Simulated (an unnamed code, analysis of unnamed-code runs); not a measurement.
## Li2O (Fm-3m): the host for defect calculations

Aim: the runs on the perfect crystal Li2O (Fm-3m) that a defect calculation needs first.

Program: the unnamed code. Level of theory: plane-wave PAW DFT, PBE; single point of the host's primitive cell on a dense mesh, in the first sound run; inputs show where later runs differ. Results are calculated unless marked as measured.

## 1. The starting structure

It takes space group Fm-3m (No. 225, cubic). The conventional cell has a = 4.626 Å, b = 4.626 Å, c = 4.626 Å, α = 90.00°, β = 90.00°, γ = 90.00°. Nearest to Li lie 4 O at 2.00 Å. Nearest to O lie 8 Li at 2.00 Å. Farther neighbours and most contacts between anions are not listed.

## 2. Primitive cell on a dense mesh

A dense mesh gives the host's converged energy, against which the supercell's sampling is tested.

File dense/input.yaml:

```yaml
crystal:
  lattice:
    - [0.0, 2.3128671702, 2.3128671702]
    - [2.3128671702, 0.0, 2.3128671702]
    - [2.3128671702, 2.3128671702, 0.0]
  atoms:
    - { symbol: Li, position: [0.75, 0.75, 0.75] }
    - { symbol: Li, position: [0.25, 0.25, 0.25] }
    - { symbol: O, position: [0.0, 0.0, 0.0] }
basis:
  ecutwfc: 420
  xc_grid: 2
hamiltonian:
  xc: pbe
kpoints:
  mp_grid: { grid: [10, 10, 10] }
scf:
  occupations: { method: fermi_dirac, width: 0.01 }
  max_iter: 80
```

On the command line:

```console
dft run input.yaml --threads 4 --pin off --max-ram 14131MiB --backend cpu --events-out ev --progress --plain --runs-dir out
```

Numbers of over 12 decimals in the logs are rounded to 6 here.

The program printed:

```text
Engine: dft, aarch64-unknown-linux-gnu
Pseudopotentials: kind: paw
Pseudopotential: Li, paw, valence charge 3, recommended cutoff 420 eV (normal), Li.paw
Pseudopotential: O, paw, valence charge 6, recommended cutoff 420 eV (normal), O.paw
Functional definition: PBE
  parameter kappa = 0.804
  parameter beta = 0.066725
  exchange = pbe_x(kappa = kappa, mu = beta*pi^2/3)
  correlation = pbe_c(beta = beta)
Crystal: 3 atoms, lattice volume = 24.745 Å³
Basis set: ecut = 420 eV, 531 PW (Γ), exchange–correlation on 48×48×48 points (8 copies of the dense FFT grid, shifted against one another)
Bands: 10, of which v1, the nominal top of the filled ones, is band 6 counted from 1 (5 counted from 0)
Symmetry: 48 space group operations
Space group: Fm-3m (ITA 225), of the structure as read, at distance tolerance 2.9e-5 Å
k-points: 47 of 1000
Non-local potential: Li, projectors of the file, l = 0: 3, l = 1: 2, l = 2: 1
Non-local potential: O, projectors of the file, l = 0: 2, l = 1: 2, l = 2: 1
PAW form: soft (Blöchl's): semilocal exchange-correlation on the pseudo side does not see the compensation charge
PAW one-centre angular grid: Li, 110 points (default); XC on 64 Gauss nodes
PAW one-centre angular grid: O, 110 points (default); XC on 64 Gauss nodes
Initial density: superposition of atomic densities (neutral atoms: chi_scale 0, normalization atom), corrected by the library's trained network
Initial wavefunctions: pseudopotential atomic-orbital guess
Functional: x = pbe(κ = 0.804, μ = 0.219515), c = pbe(β = 0.066725)
SCF iter   1: F=—  HF=-979.862737 eV  |F-HF|=—  |Δ(HF+E_count)|=         —  Δρ=4.93e-4  dr2=1.02e-5  ethr=1.77e-3  ⟨swp⟩=5.8  Hψ=2697  notcnv=0
preconditioner: auto → none  [insulator: Δε(μ)=4.980 eV  Ē_g=15.880 eV  σ=0.010 eV  W_gap=1.00  n_scr=8 (ndim 8)  ℏωp=21.1 eV  f_vac=0.000  D(μ)=0.00/eV (n_scr^D=0)  ε∞_Penn≈2.8]
SCF iter   2: F=—  HF=-979.862727 eV  |F-HF|=—  |Δ(HF+E_count)|=   9.78e-6  Δρ=5.75e-4  dr2=6.37e-5  ethr=8.51e-8  ⟨swp⟩=2.2  Hψ=1307  notcnv=0
SCF iter   3: F=—  HF=-979.862733 eV  |F-HF|=—  |Δ(HF+E_count)|=   6.36e-6  Δρ=2.51e-4  dr2=1.21e-5  ethr=8.51e-8  ⟨swp⟩=2.0  Hψ=658  notcnv=0
SCF iter   4: F=—  HF=-979.862740 eV  |F-HF|=—  |Δ(HF+E_count)|=   7.07e-6  Δρ=4.10e-5  dr2=1.82e-7  ethr=8.51e-8  ⟨swp⟩=2.0  Hψ=658  notcnv=0
iter 5 did not close the SCF: its close was put off for the readings that it lacked (scf_convergence_deferred on its scf_iter line)
SCF iter   5: F=-979.862740 eV  HF=-979.862740 eV  |F-HF|=1.06e-8  |Δ(HF+E_count)|=   2.79e-8  Δρ=9.04e-6  dr2=1.44e-8  ethr=1.51e-9  ⟨swp⟩=2.2  Hψ=601  notcnv=0
SCF iter   6: F=-979.862740 eV  HF=-979.862740 eV  |F-HF|=1.14e-9  |Δ(HF+E_count)|=   2.35e-9  Δρ=2.72e-6  dr2=1.46e-9  ethr=1.20e-10  ⟨swp⟩=1.0  Hψ=1179  notcnv=0
SCF 1 converged in 6 iterations: F = -979.862740 eV  dr2 = 1.46e-9
  greatest PAW one-centre occupation: 1.000 electrons in one spin orbital (limit 2), on the Li atom at site 1 (counted from 0), in its partial waves of l = 0
SCF converged after 6 iterations
Free energy (F): -979.862740 eV
Harris-Foulkes:  -979.862740 eV  (|F-HF|=1.14e-9)
Internal energy: -979.862740 eV  (E = F + TS)
E sigma→0 (E₀):  -979.862740 eV
Fermi energy:    5.395218 eV
--- Per-component energies (eV) ---
  E_band       = -174.047882
  E_kinetic    = 222.565190
  E_local      = -569.037826  (includes V_loc(G=0)·N_el)
  E_nonlocal   = -18.099375
  E_hartree    = 188.208915
  E_xc         = -97.536915
  E_vxc        = -124.821906  (∫ρ·V_xc dr)
  E_paw        = -200.210020  (= ΣΔE_a)
  E_vpaw       = -61.073644  (= ΣTr[D̂ρ^β])
  E_aug_tail   = 0.002613  (compensation charges beyond the density's cutoff)
  E_ewald      = -505.755323
  E_smearing   = -0.000000  (= −TS)
  E_closure    = 0.000000  (closes the sum)
  Σ components = -979.862740   (vs F -979.862740, Δ=0.00e0)
```

The job ended after 0.78 s (4 threads of Arm Neoverse V2, shared host; peak memory 0.25 GiB).

In the SCF lines HF is the Harris–Foulkes energy and dr2 the Hartree energy of the density residual, in eV; the loop may stop once dr2 is under the threshold and the program's other checks hold. Hψ counts applications of the Hamiltonian.

## 3. Self-consistent run

This step: plane-wave PAW DFT, PBE; single point of the defect-free supercell, a test of its k-points (unnamed code).

System of this step: Li2O (Fm-3m). The cell holds 135 atoms: 90 Li and 45 O. Cell: a = 9.813 Å, b = 9.813 Å, c = 16.354 Å, α = 60.0°, β = 60.0°, γ = 60.0°.

File pristine.sampling/input.yaml:

```yaml
crystal:
  lattice:
    - [0.0, 6.9386015106, 6.9386015106]
    - [6.9386015106, 0.0, 6.9386015106]
    - [11.5643358511, 11.5643358511, 0.0]
  atoms:
    - { symbol: Li, position: [0.25, 0.25, 0.15] }
    - { symbol: Li, position: [0.0833333333, 0.0833333333, 0.05] }
    - { symbol: O, position: [0.0, 0.0, 0.0] }
    - { symbol: Li, position: [0.25, 0.25, 0.35] }
    - { symbol: Li, position: [0.0833333333, 0.0833333333, 0.25] }
    - { symbol: O, position: [0.0, 0.0, 0.2] }
    - { symbol: Li, position: [0.25, 0.25, 0.55] }
    - { symbol: Li, position: [0.0833333333, 0.0833333333, 0.45] }
    - { symbol: O, position: [0.0, 0.0, 0.4] }
    - { symbol: Li, position: [0.25, 0.25, 0.75] }
    - { symbol: Li, position: [0.0833333333, 0.0833333333, 0.65] }
    - { symbol: O, position: [0.0, 0.0, 0.6] }
    - { symbol: Li, position: [0.25, 0.25, 0.95] }
    - { symbol: Li, position: [0.0833333333, 0.0833333333, 0.85] }
    - { symbol: O, position: [0.0, 0.0, 0.8] }
    - { symbol: Li, position: [0.25, 0.5833333333, 0.15] }
    - { symbol: Li, position: [0.0833333333, 0.4166666667, 0.05] }
    - { symbol: O, position: [0.0, 0.3333333333, 0.0] }
    - { symbol: Li, position: [0.25, 0.5833333333, 0.35] }
    - { symbol: Li, position: [0.0833333333, 0.4166666667, 0.25] }
    - { symbol: O, position: [0.0, 0.3333333333, 0.2] }
    - { symbol: Li, position: [0.25, 0.5833333333, 0.55] }
    - { symbol: Li, position: [0.0833333333, 0.4166666667, 0.45] }
    - { symbol: O, position: [0.0, 0.3333333333, 0.4] }
    - { symbol: Li, position: [0.25, 0.5833333333, 0.75] }
    - { symbol: Li, position: [0.0833333333, 0.4166666667, 0.65] }
    - { symbol: O, position: [0.0, 0.3333333333, 0.6] }
    - { symbol: Li, position: [0.25, 0.5833333333, 0.95] }
    - { symbol: Li, position: [0.0833333333, 0.4166666667, 0.85] }
    - { symbol: O, position: [0.0, 0.3333333333, 0.8] }
[... 99 atom lines left out ...]
    - { symbol: Li, position: [0.9166666667, 0.9166666667, 0.75] }
    - { symbol: Li, position: [0.75, 0.75, 0.65] }
    - { symbol: O, position: [0.6666666667, 0.6666666667, 0.6] }
    - { symbol: Li, position: [0.9166666667, 0.9166666667, 0.95] }
    - { symbol: Li, position: [0.75, 0.75, 0.85] }
    - { symbol: O, position: [0.6666666667, 0.6666666667, 0.8] }
basis:
  ecutwfc: 420
  xc_grid: 2
hamiltonian:
  xc: pbe
kpoints:
  mp_grid: { grid: [1, 1, 1] }
scf:
  occupations: { method: fermi_dirac, width: 0.01 }
  max_iter: 80
```

The program printed:

```text
[...]
Crystal: 135 atoms, lattice volume = 1113.511 Å³
Basis set: ecut = 420 eV, 21843 PW (Γ), exchange–correlation on 144×144×240 points (8 copies of the dense FFT grid, shifted against one another)
Bands: 405, of which v1, the nominal top of the filled ones, is band 270 counted from 1 (269 counted from 0)
Symmetry: 180 space group operations
[...]
k-points: 1
[...]
SCF iter   1: F=—  HF=-44093.302938 eV  |F-HF|=—  |Δ(HF+E_count)|=         —  Δρ=6.65e-4  dr2=1.77e-3  ethr=1.77e-3  ⟨swp⟩=5.0  Hψ=1571  notcnv=0  defer=44
[...]
SCF iter   3: F=—  HF=-44093.294984 eV  |F-HF|=—  |Δ(HF+E_count)|=   1.99e-3  Δρ=6.95e-5  dr2=3.76e-5  ethr=1.04e-7  ⟨swp⟩=2.0  Hψ=464  notcnv=0  defer=36
automatic band count: iteration 3 solves 313 bands in place of 405: the levels show a gap, and the empty bands left out lie too high to hold charge; the band table lists the bands solved (type scf.n_extra_bands for more)
SCF iter   4: F=—  HF=-44093.294977 eV  |F-HF|=—  |Δ(HF+E_count)|=   6.39e-6  Δρ=1.59e-5  dr2=2.28e-6  ethr=6.96e-9  ⟨swp⟩=2.0  Hψ=456  notcnv=0  defer=36
[...]
SCF iter   6: F=-44093.294981 eV  HF=-44093.294981 eV  |F-HF|=1.74e-8  |Δ(HF+E_count)|=   4.53e-7  Δρ=2.17e-6  dr2=4.35e-8  ethr=5.59e-11  ⟨swp⟩=1.0  Hψ=771  notcnv=0
SCF 1 converged in 6 iterations: F = -44093.294981 eV  dr2 = 4.35e-8
[...]
SCF converged after 6 iterations
Free energy (F): -44093.294981 eV
[...]
Internal energy: -44093.294981 eV  (E = F + TS)
E sigma→0 (E₀):  -44093.294981 eV
Fermi energy:    5.536621 eV
[...]
```

Wall time 6.7 s (4 threads); peak memory 1.5 GiB.

Numbers from this step:

* energy over dense mesh: 0.003914 eV/atom

[end of part 1 of 3]

[Logs are printed without paths, hosts, clocks, repeated set-up lines and the standing remarks that a program may print on its own settings, such as how far it seeks lower states.]

[Hosts, paths, dates, database ids (printed as entryN), source tags and the programs' standing remarks are cut or masked in the printed files.]

[Runs of the host that timed out are not shown.]

[For some hosts the program warned that the k-mesh of the response run may be too coarse for force constants and the static dielectric constant; such warnings are not always shown.]
